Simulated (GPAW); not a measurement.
```cif
data_w4co
_symmetry_space_group_name_H-M 'P 1'
_symmetry_Int_Tables_number 1
_cell_length_a 2.7366
_cell_length_b 2.7366
_cell_length_c 25.6952
_cell_angle_alpha 90.000
_cell_angle_beta 90.000
_cell_angle_gamma 70.529
_cell_volume 181.43
loop_
_atom_site_label
_atom_site_type_symbol
_atom_site_fract_x
_atom_site_fract_y
_atom_site_fract_z
_atom_site_occupancy
W1 W 0.00000 0.00000 0.31134 1
W2 W 0.50000 0.50000 0.39830 1
W3 W 0.00011 0.00011 0.48671 1
W4 W 0.49982 0.49982 0.57536 1
C5 C 0.66609 0.66609 0.64921 1
O6 O 0.70325 0.70325 0.69399 1
_calc_subject 'CO/W(110): work function by functional and basis'
_calc_method 'GPAW, PAW setups; slab in vacuum (and 2 further levels or steps)'
_calc_program 'GPAW 26.7.0'
_calc_settings_of_one_run 'mode pw, cutoff 500 eV, PBE, k mesh (12, 12), fermi-dirac smearing, smearing width 0.1 eV, nbands 160, dipole on, probe 5.8 Å'
_calc_cost '9 runs, 4 h in all on 1 thread of Arm Neoverse V1, shared host (the runs of this entry)'
_calc_notes 'The in-plane lattice was kept as typed, which isn’t the functional’s own and leaves some strain; spin-orbit coupling and temperature are left out.'
_calc_work_function_upper_and_lower_face '6.883 and 4.885 eV'
_calc_dipole_along_the_normal '-0.0779 e Å'
```

[Logs are printed without paths, hosts, clocks, repeated set-up lines and the standing remarks that a program may print on its own settings, such as how far it seeks lower states.]

[Hosts, paths, dates, database ids (printed as entryN), source tags and the programs' standing remarks are cut or masked in the printed files.]
